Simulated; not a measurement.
**Simulated STM of Fe(100)-(3x1)-Bi, hollow site**

Aim: Tersoff-Hamann images and vacuum spectra of Fe(100)-(3x1)-Bi, hollow site.

Main program and level: unnamed code; plane-wave DFT, PBE, built-in PAW, in the first sound run; inputs show where later runs differ.

Report form: the programs' logs are mostly left out.

### 1. Starting point

The cell holds 16 atoms: 15 Fe and 1 Bi. Its edges and angles: a = 8.610 Å, b = 2.870 Å, c = 24.749 Å, α = 90.0°, β = 90.0°, γ = 90.0°. Vacuum lies along c.

### 2. Relaxation

The structure is relaxed first, because levels and dipoles at a surface follow the positions of the outer atoms.

Input file input.yaml:

```yaml
crystal:
  lattice:
    - [8.61, 0.0, 0.0]
    - [0.0, 2.87, 0.0]
    - [0.0, 0.0, 24.7487682793]
  atoms:
    - { symbol: Fe, position: [0.0, 0.0, 0.3434514358], spin: 2.5 }
    - { symbol: Fe, position: [0.33333333, 0.0, 0.3434514358], spin: 2.5 }
    - { symbol: Fe, position: [0.66666667, 0.0, 0.3434514358], spin: 2.5 }
    - { symbol: Fe, position: [0.16666667, 0.5, 0.4014341194], spin: 2.5 }
    - { symbol: Fe, position: [0.5, 0.5, 0.4014341194], spin: 2.5 }
    - { symbol: Fe, position: [0.83333333, 0.5, 0.4014341194], spin: 2.5 }
    - { symbol: Fe, position: [0.0, 0.0, 0.459416803], spin: 2.5 }
    - { symbol: Fe, position: [0.33333333, 0.0, 0.459416803], spin: 2.5 }
    - { symbol: Fe, position: [0.66666667, 0.0, 0.459416803], spin: 2.5 }
    - { symbol: Fe, position: [0.16666667, 0.5, 0.5173994865], spin: 2.5 }
    - { symbol: Fe, position: [0.5, 0.5, 0.5173994865], spin: 2.5 }
    - { symbol: Fe, position: [0.83333333, 0.5, 0.5173994865], spin: 2.5 }
    - { symbol: Fe, position: [0.0, 0.0, 0.5753821701], spin: 2.5 }
    - { symbol: Fe, position: [0.33333333, 0.0, 0.5753821701], spin: 2.5 }
    - { symbol: Fe, position: [0.66666667, 0.0, 0.5753821701], spin: 2.5 }
    - { symbol: Bi, position: [0.1666666667, 0.5, 0.6565485642] }
magnetization:
  spin_polarized: true
kpoints:
  mp_grid: { grid: [4, 10, 1] }
hamiltonian:
  xc: pbe
scf:
  occupations: { method: fermi_dirac, width: 0.1 }
  convergence: { dr2_threshold: 1.0e-08 }
efield:
  axis: 3
  dipole_correction: true
  ramp_position: 0.97
  ramp_width: 0.06
relax:
  f_tol: 0.015
  max_steps: 90
  constraints: [{ sites: [0, 1, 2, 3, 4, 5] }]
output:
  write_potential: true
  write_density: true
  volumetric_format: npy
```

The run is started by

```console
> dft run input.yaml --threads 4 --pin off --max-ram 12288MiB --backend cpu --events-out ev --progress --plain --runs-dir out
```

Wall time 22 min (4 threads of Arm Neoverse V1, shared host); peak memory 3.8 GiB; 88 min of CPU time.

Relaxation path:

```tsv
step	energy less that of the first step (eV)	largest force component (eV/Å)
1	0.0000	0.5397
2	-0.0746	0.4249
3	-0.1377	0.3342
4	-0.1387	0.2109
5	-0.1564	0.0315
6	-0.1565	0.0029
```

The run keeps the 4 symmetry operations that it works with, so distortions that break them were not tested.

The atoms that moved most (Å):

```tsv
atom	dx	dy	dz	length
Bi16	0.000	0.000	-0.276	0.276
Fe14	0.195	0.000	-0.068	0.207
Fe13	-0.195	0.000	-0.068	0.207
Fe15	0.000	0.000	-0.077	0.077
Fe11	0.029	0.000	-0.057	0.064
Fe12	-0.029	0.000	-0.057	0.064
Fe10	0.000	0.000	0.059	0.059
Fe9	0.000	0.000	-0.045	0.045
```

Final coordinates:

```cif
data_structure
_symmetry_space_group_name_H-M 'P 1'
_symmetry_Int_Tables_number 1
_cell_length_a 8.6100
_cell_length_b 2.8700
_cell_length_c 24.7488
_cell_angle_alpha 90.000
_cell_angle_beta 90.000
_cell_angle_gamma 90.000
_cell_volume 611.56
loop_
_atom_site_label
_atom_site_type_symbol
_atom_site_fract_x
_atom_site_fract_y
_atom_site_fract_z
_atom_site_occupancy
Fe1 Fe 0.00000 0.00000 0.34345 1
Fe2 Fe 0.33333 0.00000 0.34345 1
Fe3 Fe 0.66667 0.00000 0.34345 1
Fe4 Fe 0.16667 0.50000 0.40143 1
Fe5 Fe 0.50000 0.50000 0.40143 1
Fe6 Fe 0.83333 0.50000 0.40143 1
Fe7 Fe 0.00168 0.00000 0.45959 1
Fe8 Fe 0.33166 0.00000 0.45959 1
Fe9 Fe 0.66667 0.00000 0.45761 1
Fe10 Fe 0.16667 0.50000 0.51979 1
Fe11 Fe 0.50341 0.50000 0.51509 1
Fe12 Fe 0.82992 0.50000 0.51509 1
Fe13 Fe 0.97731 0.00000 0.57263 1
Fe14 Fe 0.35602 0.00000 0.57263 1
Fe15 Fe 0.66667 0.00000 0.57227 1
Bi16 Bi 0.16667 0.50000 0.64538 1
```

Numbers from this step:

- energy at zero smearing: -79596.8695 eV
- total moment: 38.73 μB
- work function, upper face: 3.914 eV
- work function, lower face: 3.843 eV
- dipole along the normal: -0.009712 e·Å
- step between the vacuum levels: 0.07112 eV

Site moment by atom:

```tsv
atom	site moment (μB)
Fe1	2.97
Fe2	2.97
Fe3	2.97
Fe4	2.38
Fe5	2.39
Fe6	2.39
Fe7	2.49
Fe8	2.49
Fe9	2.44
Fe10	2.57
Fe11	2.25
Fe12	2.25
Fe13	2.54
Fe14	2.54
Fe15	2.93
Bi16	-0.06
```

The relaxation took 6 steps and lowered the energy by 0.16 eV; the largest force on the free atoms ends at 0.0029 eV/Å.

The work function of the upper face is 3.91 eV.

### 3. Images and spectra

This step: plane-wave DFT, PBE, built-in PAW; Tersoff-Hamann images.

In the Tersoff-Hamann model the current follows the density of the states between the Fermi level and the bias, at the tip's place. That density is a faint tail, so the mesh is dense, empty bands are added and converged tightly, and narrow windows give the spectrum.

Input file input.yaml:

```yaml
crystal:
  lattice:
    - [8.61, 0.0, 0.0]
    - [0.0, 2.87, 0.0]
    - [0.0, 0.0, 24.7487682793]
  atoms:
    - { symbol: Fe, position: [1.7e-09, 0.0, 0.3434514358], spin: 2.5 }
    - { symbol: Fe, position: [0.3333333317, 0.0, 0.3434514358], spin: 2.5 }
    - { symbol: Fe, position: [0.6666666667, 0.0, 0.3434514358], spin: 2.5 }
    - { symbol: Fe, position: [0.1666666667, 0.5, 0.4014341194], spin: 2.5 }
    - { symbol: Fe, position: [0.5000000017, 0.5, 0.4014341194], spin: 2.5 }
    - { symbol: Fe, position: [0.8333333317, 0.5, 0.4014341194], spin: 2.5 }
    - { symbol: Fe, position: [0.0016780071, 0.0, 0.459590453], spin: 2.5 }
    - { symbol: Fe, position: [0.3316553263, 0.0, 0.459590453], spin: 2.5 }
    - { symbol: Fe, position: [0.6666666667, 0.0, 0.4576123937], spin: 2.5 }
    - { symbol: Fe, position: [0.1666666667, 0.5, 0.5197852459], spin: 2.5 }
    - { symbol: Fe, position: [0.5034099885, 0.5, 0.5150872488], spin: 2.5 }
    - { symbol: Fe, position: [0.8299233448, 0.5, 0.5150872488], spin: 2.5 }
    - { symbol: Fe, position: [-0.0226892594, 0.0, 0.5726266277], spin: 2.5 }
    - { symbol: Fe, position: [0.3560225928, 0.0, 0.5726266277], spin: 2.5 }
    - { symbol: Fe, position: [0.6666666667, 0.0, 0.5722686042], spin: 2.5 }
    - { symbol: Bi, position: [0.1666666667, 0.5, 0.6453843503] }
magnetization:
  spin_polarized: true
kpoints:
  mp_grid: { grid: [8, 20, 1] }
hamiltonian:
  xc: pbe
scf:
  occupations: { method: fermi_dirac, width: 0.05 }
  convergence: { dr2_threshold: 1.0e-09 }
  n_extra_bands: 31
efield:
  axis: 3
  dipole_correction: true
  ramp_position: 0.97
  ramp_width: 0.06
output:
  band_densities:
    - { e_range: [-0.3, 0] }
    - { e_range: [-1.0, 0] }
    - { e_range: [-2.0, 0] }
    - { e_range: [0, 0.3] }
    - { e_range: [0, 1.0] }
    - { e_range: [0, 2.0] }
    - { e_range: [-2.0, -1.8] }
    - { e_range: [-1.8, -1.6] }
    - { e_range: [-1.6, -1.4] }
    - { e_range: [-1.4, -1.2] }
    - { e_range: [-1.2, -1.0] }
    - { e_range: [-1.0, -0.8] }
    - { e_range: [-0.8, -0.6] }
    - { e_range: [-0.6, -0.4] }
    - { e_range: [-0.4, -0.2] }
    - { e_range: [-0.2, 0.0] }
    - { e_range: [0.0, 0.2] }
    - { e_range: [0.2, 0.4] }
    - { e_range: [0.4, 0.6] }
    - { e_range: [0.6, 0.8] }
    - { e_range: [0.8, 1.0] }
    - { e_range: [1.0, 1.2] }
    - { e_range: [1.2, 1.4] }
    - { e_range: [1.4, 1.6] }
    - { e_range: [1.6, 1.8] }
    - { e_range: [1.8, 2.0] }
  band_residual_tolerance: 0.0001
  dos: { projected: true, e_range: [-5, 4] }
  write_potential: true
  write_density: true
  volumetric_format: npy
```

The job ended after 29 min (4 threads; peak memory 9.9 GiB).

Numbers from this step:

| Item | Value |
| --- | --- |
| energy at zero smearing | -79596.8921 eV |
| total moment | 39.08 μB |
| work function, upper face | 3.900 eV |
| work function, lower face | 3.816 eV |
| dipole along the normal | -0.01152 e·Å |
| decay constant at -0.3 V | 1.095 Å⁻¹ |
| decay constant at -1 V | 1.141 Å⁻¹ |
| decay constant at -2 V | 1.198 Å⁻¹ |
| decay constant at +0.3 V | 1.078 Å⁻¹ |
| decay constant at +1 V | 1.038 Å⁻¹ |
| decay constant at +2 V | 0.8981 Å⁻¹ |
| step between the vacuum levels | 0.08437 eV |

Tip height over the top atom over a1 and a2. Constant current at the density 5.136e-05 e/Å^3, sample bias +0.3 V.

Ten even steps from '_' (1.90 Å) to '@' (3.54 Å):
```
##%%%%@@@@@@@@@@%%%%##++==::..______________________..::==++
##%%%%@@@@@@@@@@%%%%##++==::..______________________..::==++
##%%%%@@@@@@@@@@%%%%##++==::..______________________..::==++
##%%%%@@@@@@@@@@%%%%##**==--..______________________..--==**
##%%%%@@@@@@@@@@%%%%##**==--..______________________..--==**
##%%@@@@@@@@@@@@@@%%##**==--..______________________..--==**
##%%@@@@@@@@@@@@@@%%##**==--..______________________..--==**
##%%@@@@@@@@@@@@@@%%##**++--..______________________..--++**
##%%@@@@@@@@@@@@@@%%##**++--..______________________..--++**
##%%@@@@@@@@@@@@@@%%##**++--..______________________..--++**
##%%@@@@@@@@@@@@@@%%##**++--..______________________..--++**
##%%@@@@@@@@@@@@@@%%##**++--..______________________..--++**
##%%@@@@@@@@@@@@@@%%##**==--..______________________..--==**
##%%@@@@@@@@@@@@@@%%##**==--..______________________..--==**
##%%%%@@@@@@@@@@%%%%##**==--..______________________..--==**
##%%%%@@@@@@@@@@%%%%##**==--..______________________..--==**
##%%%%@@@@@@@@@@%%%%##++==::..______________________..::==++
##%%%%@@@@@@@@@@%%%%##++==::..______________________..::==++
##%%%%@@@@@@@@@@%%%%##++==::..______________________..::==++
##%%%%@@@@@@@@@@%%%%##++==::..______________________..::==++
```
Columns: a1 from 0 to 0.967; rows upwards: a2 from 0 to 0.95.

Tip height over the top atom over a1 and a2. Constant current at the density 1.827e-04 e/Å^3, sample bias +1 V.

Values in Å, 12 rows by 16 columns, each cell a mean:
```
3.13 3.35 3.46 3.45 3.33 3.09 2.72 2.30 2.08 2.03 2.03 2.03 2.03 2.10 2.34 2.76
3.15 3.37 3.47 3.46 3.34 3.10 2.73 2.31 2.07 2.02 2.02 2.02 2.03 2.10 2.35 2.78
3.17 3.39 3.49 3.48 3.36 3.13 2.76 2.33 2.07 2.02 2.02 2.02 2.02 2.10 2.37 2.80
3.19 3.41 3.50 3.50 3.38 3.15 2.78 2.34 2.07 2.01 2.01 2.01 2.02 2.09 2.39 2.83
3.21 3.42 3.52 3.51 3.40 3.16 2.80 2.35 2.06 2.01 2.01 2.01 2.01 2.09 2.40 2.85
3.22 3.43 3.52 3.51 3.40 3.17 2.81 2.35 2.06 2.00 2.01 2.01 2.01 2.09 2.40 2.85
3.21 3.42 3.52 3.51 3.40 3.17 2.80 2.35 2.06 2.01 2.01 2.01 2.01 2.09 2.40 2.85
3.20 3.41 3.51 3.50 3.39 3.16 2.79 2.34 2.06 2.01 2.01 2.01 2.01 2.09 2.39 2.84
3.18 3.40 3.49 3.49 3.37 3.14 2.77 2.33 2.07 2.02 2.02 2.02 2.02 2.09 2.38 2.82
3.16 3.37 3.47 3.47 3.35 3.11 2.74 2.32 2.07 2.02 2.02 2.02 2.03 2.10 2.36 2.79
3.14 3.36 3.46 3.45 3.33 3.09 2.72 2.31 2.07 2.03 2.03 2.03 2.03 2.10 2.35 2.77
3.13 3.35 3.45 3.44 3.32 3.08 2.71 2.30 2.08 2.03 2.03 2.03 2.03 2.10 2.34 2.76
```
Columns: a1 from 0 to 0.967; rows upwards: a2 from 0 to 0.95.

Tip height over the top atom over a1 and a2. Constant current at the density 4.997e-07 e/Å^3, sample bias -0.3 V.

Values in Å, 12 rows by 16 columns, each cell a mean:
```
5.17 5.28 5.33 5.33 5.27 5.15 4.98 4.75 4.47 4.20 4.04 4.06 4.24 4.51 4.78 5.00
5.18 5.29 5.34 5.33 5.27 5.16 4.98 4.75 4.47 4.21 4.04 4.06 4.24 4.51 4.78 5.00
5.18 5.29 5.34 5.34 5.28 5.16 4.99 4.76 4.47 4.21 4.05 4.06 4.24 4.51 4.78 5.01
5.19 5.29 5.34 5.34 5.28 5.16 4.99 4.76 4.48 4.21 4.05 4.06 4.25 4.52 4.79 5.01
5.19 5.30 5.35 5.34 5.28 5.17 4.99 4.76 4.48 4.21 4.05 4.06 4.25 4.52 4.79 5.02
5.19 5.30 5.35 5.34 5.28 5.17 5.00 4.77 4.48 4.21 4.05 4.06 4.25 4.52 4.79 5.02
5.19 5.30 5.35 5.34 5.28 5.17 4.99 4.76 4.48 4.21 4.05 4.06 4.25 4.52 4.79 5.02
5.19 5.29 5.34 5.34 5.28 5.17 4.99 4.76 4.48 4.21 4.05 4.06 4.25 4.52 4.79 5.01
5.18 5.29 5.34 5.34 5.28 5.16 4.99 4.76 4.48 4.21 4.05 4.06 4.25 4.52 4.79 5.01
5.18 5.29 5.34 5.33 5.27 5.16 4.98 4.75 4.47 4.21 4.04 4.06 4.24 4.51 4.78 5.01
5.18 5.28 5.33 5.33 5.27 5.15 4.98 4.75 4.47 4.21 4.04 4.06 4.24 4.51 4.78 5.00
5.17 5.28 5.33 5.33 5.27 5.15 4.98 4.75 4.47 4.20 4.04 4.06 4.24 4.51 4.78 5.00
```
Columns: a1 from 0 to 0.967; rows upwards: a2 from 0 to 0.95.

Tip height over the top atom over a1 and a2. Constant current at the density 4.735e-07 e/Å^3, sample bias -0.3 V, tip polarisation 0.4 along the up spin.

Values in Å, 12 rows by 16 columns, each cell a mean:
```
5.17 5.28 5.32 5.32 5.26 5.15 4.99 4.77 4.50 4.23 4.05 4.07 4.26 4.54 4.80 5.01
5.18 5.28 5.33 5.32 5.27 5.16 4.99 4.77 4.50 4.23 4.05 4.07 4.26 4.54 4.80 5.01
5.18 5.28 5.33 5.33 5.27 5.16 5.00 4.78 4.50 4.23 4.05 4.07 4.27 4.54 4.80 5.02
5.19 5.29 5.33 5.33 5.27 5.16 5.00 4.78 4.50 4.23 4.05 4.07 4.27 4.54 4.81 5.02
5.19 5.29 5.34 5.33 5.28 5.17 5.00 4.78 4.51 4.23 4.05 4.07 4.27 4.55 4.81 5.02
5.19 5.29 5.34 5.33 5.28 5.17 5.00 4.79 4.51 4.23 4.05 4.07 4.27 4.55 4.81 5.03
5.19 5.29 5.34 5.33 5.28 5.17 5.00 4.78 4.51 4.23 4.05 4.07 4.27 4.55 4.81 5.03
5.19 5.29 5.33 5.33 5.28 5.17 5.00 4.78 4.51 4.23 4.05 4.07 4.27 4.54 4.81 5.02
5.18 5.28 5.33 5.33 5.27 5.16 5.00 4.78 4.50 4.23 4.05 4.07 4.27 4.54 4.80 5.02
5.18 5.28 5.33 5.32 5.27 5.16 4.99 4.78 4.50 4.23 4.05 4.07 4.27 4.54 4.80 5.01
5.18 5.28 5.32 5.32 5.26 5.15 4.99 4.77 4.50 4.23 4.05 4.07 4.26 4.54 4.80 5.01
5.17 5.28 5.32 5.32 5.26 5.15 4.99 4.77 4.50 4.23 4.05 4.06 4.26 4.53 4.80 5.01
```
Columns: a1 from 0 to 0.967; rows upwards: a2 from 0 to 0.95.

Density over a1 and a2. Constant height 5 Å over the top atom, sample bias +1 V.

Values in units of 1e-6 e/Å³, 12 rows by 16 columns, each cell a mean:
```
4.3 5.7 6.6 6.5 5.5 4.1 2.6 1.6 0.9 0.6 0.5 0.5 0.6 1.0 1.7 2.8
4.3 5.8 6.6 6.5 5.6 4.1 2.7 1.6 0.9 0.6 0.5 0.5 0.6 1.0 1.7 2.8
4.4 5.8 6.7 6.6 5.6 4.1 2.7 1.6 0.9 0.6 0.5 0.5 0.6 1.0 1.7 2.8
4.4 5.9 6.7 6.7 5.7 4.2 2.7 1.6 0.9 0.6 0.5 0.5 0.6 1.0 1.7 2.8
4.4 5.9 6.8 6.7 5.7 4.2 2.7 1.6 0.9 0.6 0.5 0.5 0.7 1.0 1.7 2.9
4.4 5.9 6.8 6.7 5.7 4.2 2.7 1.6 0.9 0.6 0.5 0.5 0.7 1.0 1.7 2.9
4.4 5.9 6.8 6.7 5.7 4.2 2.7 1.6 0.9 0.6 0.5 0.5 0.7 1.0 1.7 2.9
4.4 5.9 6.8 6.7 5.7 4.2 2.7 1.6 0.9 0.6 0.5 0.5 0.6 1.0 1.7 2.8
4.4 5.8 6.7 6.6 5.6 4.1 2.7 1.6 0.9 0.6 0.5 0.5 0.6 1.0 1.7 2.8
4.3 5.8 6.6 6.6 5.6 4.1 2.7 1.6 0.9 0.6 0.5 0.5 0.6 1.0 1.7 2.8
4.3 5.7 6.6 6.5 5.5 4.1 2.7 1.6 0.9 0.6 0.5 0.5 0.6 1.0 1.7 2.8
4.3 5.7 6.6 6.5 5.5 4.1 2.6 1.6 0.9 0.6 0.5 0.5 0.6 1.0 1.7 2.8
```
Columns: a1 from 0 to 0.967; rows upwards: a2 from 0 to 0.95.

Local density of states 4 A over the top atom against energy, zero at the Fermi level; values in e/(Å³ eV):

```tsv
energy (eV)	mean over the cell	over Bi (atom 16)	over Fe (atom 13)
-1.90	6.5e-6	1.5e-5	9.1e-6
-1.70	7.8e-6	2.3e-5	9.6e-6
-1.50	9.3e-6	3.0e-5	1.1e-5
-1.30	8.1e-6	2.6e-5	9.8e-6
-1.10	9.1e-6	2.8e-5	1.1e-5
-0.90	6.8e-6	2.0e-5	8.6e-6
-0.70	9.7e-6	2.9e-5	1.2e-5
-0.50	9.0e-6	2.4e-5	1.2e-5
-0.30	1.6e-5	4.1e-5	2.0e-5
-0.10	1.4e-5	3.8e-5	1.9e-5
0.10	1.8e-5	4.8e-5	2.4e-5
0.30	2.6e-5	7.7e-5	3.3e-5
0.50	2.3e-5	6.7e-5	2.9e-5
0.70	2.5e-5	6.7e-5	3.1e-5
0.90	2.5e-5	6.6e-5	3.2e-5
1.10	6.4e-5	1.4e-4	8.3e-5
1.30	3.9e-5	8.9e-5	5.4e-5
1.50	7.9e-5	1.8e-4	1.1e-4
1.70	5.0e-5	1.1e-4	6.7e-5
1.90	1.3e-4	2.6e-4	1.7e-4
```

The spin polarisation of the vacuum states at 4 A by energy, zero at the Fermi level:

```tsv
energy (eV)	mean over the cell	over Bi (atom 16)	over Fe (atom 13)
-1.90	-0.182	0.133	-0.282
-1.70	-0.192	-0.0692	-0.244
-1.50	0.0707	0.0993	0.0759
-1.30	0.608	0.576	0.663
-1.10	0.227	0.173	0.291
-0.90	-0.0180	-0.0792	0.0365
-0.70	0.0568	-0.0403	0.131
-0.50	0.0195	-0.0892	0.0914
-0.30	0.0875	0.0649	0.122
-0.10	-0.121	-0.226	-0.0865
0.10	0.503	0.453	0.544
0.30	-0.0289	-0.0969	0.00888
0.50	0.0823	0.0503	0.107
0.70	0.261	0.195	0.297
0.90	-0.498	-0.495	-0.525
1.10	0.467	0.469	0.477
1.30	-0.0601	-0.0291	-0.0281
1.50	0.251	0.266	0.231
1.70	-0.402	-0.298	-0.455
1.90	-0.286	-0.287	-0.304
```

States from 0 to 2 eV. Table of planar mean of the window's density by height over the top atom:

```tsv
height over the top atom (Å)	planar mean of the window's density (e/Å³)
1.50	0.00715
1.75	0.00486
2.00	0.00322
2.25	0.00210
2.50	0.00136
2.75	8.8e-4
3.00	5.7e-4
3.25	3.6e-4
3.50	2.3e-4
3.75	1.5e-4
4.00	9.5e-5
4.25	6.1e-5
4.50	3.9e-5
4.75	2.5e-5
5.00	1.6e-5
5.25	1.0e-5
5.50	6.4e-6
5.75	4.1e-6
6.00	2.7e-6
6.25	1.7e-6
6.50	1.1e-6
6.75	7.2e-7
7.00	4.7e-7
```

Projected DOS per atom over height of the atomic layer and energy from the Fermi level. Layers: Fe3 Fe3 Fe3 Fe3 Fe3 Bi from below.

Ten even steps from '0' (0.24 states/eV) to '9' (3.32 states/eV), each cell a mean:
```
000000
000000
011100
154520
345440
543330
311130
401030
511130
233220
254430
499950
598961
543362
423251
833461
524341
435441
331220
322221
012110
000000
```
Columns: height of the atomic layer (Å) from 8.5 to 16.0 (not evenly spaced); rows upwards: energy from the Fermi level (eV) from -4.97 to 3.36.

Site moment by atom:

```tsv
atom	site moment (μB)
Fe1	2.98
Fe2	2.98
Fe3	2.98
Fe4	2.41
Fe5	2.41
Fe6	2.41
Fe7	2.53
Fe8	2.53
Fe9	2.47
Fe10	2.59
Fe11	2.28
Fe12	2.28
Fe13	2.56
Fe14	2.56
Fe15	2.94
Bi16	-0.06
```

Spin density in the ca plane at fractional y = 0.500, with atoms of Fe and Bi within 0.2 Å of it.

Ten even steps from '0' (0.0 e/Å³) to '9' (4.7 e/Å³), each cell a mean:
```
00000000000000000000000000000000000000000000
00000000000000000000000000000000000000000000
00000002420000023100000000000000000000000000
00000015940000168200000000000000000000000000
00000003520000145100000000000000000000000000
00000000100000001000000000000000000000000000
00000000000000000000000000000000000000000000
00000000000000000000000000000000000000000000
00000000000000000000000000000000000000000000
00000000100000011000000000000000000000000000
00000003620000146200000000000000000000000000
00000015940000168200000000000000000000000000
00000001310000022000000000000000000000000000
00000000000000000000000000000000000000000000
00000000000000000000000000000000000000000000
00000000000000000000000000000000000000000000
00000000000000000000000000000000000000000000
00000001210000013100000000000000000000000000
00000015830000149400000000000000000000000000
00000004730000048300000000000000000000000000
00000001100000012000000000000000000000000000
00000000000000000000000000000000000000000000
00000000000000000000000000000000000000000000
```
Columns run along c (16.0 Å, from fractional 0.29 to 0.93 of the cell), rows up along a (8.6 Å). Atoms in or near the plane, at fractional coordinates: Fe at (0.40, 0.17), Fe at (0.40, 0.50), Fe at (0.40, 0.83), Fe at (0.52, 0.17), Fe at (0.52, 0.50), Fe at (0.52, 0.83), Bi at (0.65, 0.17).

(Part 1 of 2 ends here.)

[Logs are printed without paths, hosts, clocks, repeated set-up lines and the standing remarks that a program may print on its own settings, such as how far it seeks lower states.]

[Hosts, paths, dates, database ids (printed as entryN), source tags and the programs' standing remarks are cut or masked in the printed files.]
